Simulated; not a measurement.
# I(V) of Mg(0001) / 4.0 Å vacuum / Zr(0001), part 2 of 2

Aim: the current through Mg(0001) / 4.0 Å vacuum / Zr(0001) against voltage, with the density solved under bias.

unnamed code; plane-wave DFT, PBE, PAW files; density and current solved under bias between two reservoirs (Landauer), atoms on ideal sites; PAW set soft_1.

So far: Set-up; Under bias.

### 2. Under bias (continued)

Electrostatic potential energy in the ca plane at fractional y = 0.333, with atoms of Mg and Zr within 0.2 Å of it. With pseudopotentials it is smooth inside the atoms' cores, unlike the true potential.

Values in eV, 5 rows by 16 columns, each cell a mean:
```
-12 -10   8   7   8  -5 -17   7   8 -15 -28   5   5   6  -6 -33
-37 -32   7   9   8 -24 -45   5   7 -32 -49   1   9   8 -18 -53
-14 -11   8   7   8  -6 -18   7   8 -16 -30   4   5   6  -7 -34
  6   7   7   2   7   7   6  10  10   5   3   7  -6   1   6   2
  7   7   7   2   7   7   6  10  10   5   4   7  -6   1   7   3
```
Columns run along c (16.0 Å, from fractional 0.38 to 0.62 of the cell; values clipped at the 3rd and 97th percentile), rows up along a (3.2 Å). Atoms in or near the plane, at fractional coordinates: Mg at (0.39, 0.67), Mg at (0.47, 0.67), Zr at (0.53, 0.67), Zr at (0.61, 0.67).

Valence density in the ca plane at fractional y = 0.333, with atoms of Mg and Zr within 0.2 Å of it. It is the smooth field of the valence electrons, not physical close to the nuclei.

Ten steps, logarithmic in the rise over the least value, from '0' (0 e/Å³) to '9' (23 e/Å³), each cell a mean:
```
01210000000000002200000001344311111111012443
16872000000000048740000002566521111111124665
27983000000000169960000013566531111111125666
15762000000000037730000002566521111111124565
01110000000000001100000001244211111111012343
00000000000000000000000000111110112221001111
00000000000000000000000000011100112321000110
00000000000000000000000000111110112211001111
```
Columns run along c (16.0 Å, from fractional 0.38 to 0.62 of the cell), rows up along a (3.2 Å). Atoms in or near the plane, at fractional coordinates: Mg at (0.39, 0.67), Mg at (0.47, 0.67), Zr at (0.53, 0.67), Zr at (0.61, 0.67).

The biased cycles converged, and the potential of a lead differs from one period to the next by at most 130 meV, more than the few hundredths of an eV wanted.

By hand: at 0.6 V the transmission averages 0.221 per spin between −V/2 and V/2, so I ≈ G0 T V = 7.748×10⁻⁵ S × 0.221 × 0.6 V = 1.0e-5 A, against 1.0e-5 A from the program's sum.

### 3. Differences of the sweep

This step: plane-wave DFT, PBE, PAW files; density and current solved under bias between two reservoirs (Landauer), differences of the sweep; PAW set soft_1.

dI/dV by differences against bias:

```
bias (V)  dI/dV by differences (G0 a cell)
  -0.450                             0.220
  -0.150                             0.135
   0.150                             0.192
   0.450                             0.248
```

Rectification, by row:

```
|V| (V)  I(+V) / |I(-V)|
    0.3            1.427
    0.6            1.239
```

### 4. The same junction, with changed settings

A repeat with other settings, which the program refuses.

This step: plane-wave DFT, PBE, PAW files; density and current solved under bias between two reservoirs (Landauer), atoms on ideal sites; changed: kpoints.mp_grid.shift = [0.5, 0.5, 0.0], hamiltonian.hubbard = {"sites": [{"species": "Zr", "l": "d", "u_eff": 2.0}], "double_counting": "fll"}, scf.occupations.method = "methfessel_paxton", scf.occupations.width = 0.025.

Input file input.yaml:

```yaml
crystal:
  lattice:
    - [3.20927, 0.0, 0.0]
    - [-1.604635, 2.7793093476, 0.0]
    - [0.0, 0.0, 64.9372344885]
  atoms:
    - { symbol: Mg, position: [0.3333333333, 0.6666666667, 0.1077963984] }
    - { symbol: Mg, position: [0.6666666667, 0.3333333333, 0.147914599] }
    - { symbol: Mg, position: [0.3333333333, 0.6666666667, 0.1880327996] }
    - { symbol: Mg, position: [0.6666666667, 0.3333333333, 0.2281510002] }
    - { symbol: Mg, position: [0.3333333333, 0.6666666667, 0.2682692008] }
    - { symbol: Mg, position: [0.6666666667, 0.3333333333, 0.3083874014] }
    - { symbol: Mg, position: [0.3333333333, 0.6666666667, 0.348505602] }
    - { symbol: Mg, position: [0.6666666667, 0.3333333333, 0.3886238026] }
    - { symbol: Mg, position: [0.3333333333, 0.6666666667, 0.4287420032] }
    - { symbol: Mg, position: [0.6666666667, 0.3333333333, 0.4688602039] }
    - { symbol: Zr, position: [0.6666666667, 0.3333333333, 0.5304581458] }
    - { symbol: Zr, position: [0.3333333333, 0.6666666667, 0.5706520853] }
    - { symbol: Zr, position: [0.6666666667, 0.3333333333, 0.6108460249] }
    - { symbol: Zr, position: [0.3333333333, 0.6666666667, 0.6510399644] }
    - { symbol: Zr, position: [0.6666666667, 0.3333333333, 0.6912339039] }
    - { symbol: Zr, position: [0.3333333333, 0.6666666667, 0.7314278435] }
    - { symbol: Zr, position: [0.6666666667, 0.3333333333, 0.771621783] }
    - { symbol: Zr, position: [0.3333333333, 0.6666666667, 0.8118157225] }
    - { symbol: Zr, position: [0.6666666667, 0.3333333333, 0.8520096621] }
    - { symbol: Zr, position: [0.3333333333, 0.6666666667, 0.8922036016] }
kpoints:
  mp_grid: { grid: [7, 7, 1], shift: [0.5, 0.5, 0.0] }
hamiltonian:
  xc: pbe
  hubbard: { sites: [{ species: Zr, l: d, u_eff: 2.0 }], double_counting: fll }
  pseudopotentials: { kind: paw, paw: { folder: soft_1 } }
scf:
  occupations: { method: methfessel_paxton, width: 0.025 }
  max_iter: 80
output:
  current_voltage:
    leads: [[4, 6], [14, 16]]
    bias: [0.3, -0.3, 0.6, -0.6]
    kmesh: [16, 16]
    de: 0.036
    electrode_ends: [9, 10]
  write_potential: true
  write_density: true
  volumetric_format: npy
```

Started as:

```bash
dft run input.yaml --threads 4 --pin off --max-ram 15360MiB --backend cpu --events-out ev --progress --plain --runs-dir out
```

Numbers of over 12 decimals in the logs are rounded to 6 here.

The log of the run:

```text
Error: output.current_voltage with hamiltonian.hubbard — under bias the Hubbard occupations are kept to the symmetry of the cell at no bias, whose operations and time reversal a current can break; remove hamiltonian.hubbard, or drop output.current_voltage
```

Wall time 0.02 s (4 threads of Arm Neoverse V2, shared host); peak memory 0.031 GiB.

The input was rejected at the start.

The program's message: “Error: output.current_voltage with hamiltonian.hubbard — under bias the Hubbard occupations are kept to the symmetry of the cell at no bias, whose operations and time reversal a current can break; rem …”

### 5. Summary of results

```yaml
conductance_at_0_v: 1.5e14 S/m²
current_density_at_minus_0p6_v: -9.25e13 A/m²
current_density_at_minus_0p3_v: -3.51e13 A/m²
current_density_at_0p3_v: 5.01e13 A/m²
current_density_at_0p6_v: 1.15e14 A/m²
voltage_drop_at_0p6_v: 0.382 V
```

What this shows: The junction passes 1.1e14 A/m² at 0.6 V and has a conductance of 1.5e14 S/m² at 0 V. With 0.17 G0 per surface cell the junction lies between tunnelling and contact. 63.6 % of the bias falls between the cuts in the two leads at 0.6 V, the rest at the reservoirs. From 0.3 to 0.6 V in size, I/V changes by a factor of 1.1 on the positive branch (near linear) and 1.3 on the negative one (superlinear). At ±0.6 V the current is 1.2 times larger when the lower lead has the higher Fermi level, and the half mesh gives the same sense (1.2). The leads' potential fails to repeat by up to 130 meV, more than the few hundredths of an eV wanted. On every other k-point the current differs by up to 17 % (at -0.3 V), so the mesh isn't converged. Zr(0001) is compressed by 0.70 % in plane to fit Mg(0001), at its own atomic volume.

[Logs are printed without paths, hosts, clocks, repeated set-up lines and the standing remarks that a program may print on its own settings, such as how far it seeks lower states.]

[Hosts, paths, dates, database ids (printed as entryN), source tags and the programs' standing remarks are cut or masked in the printed files.]
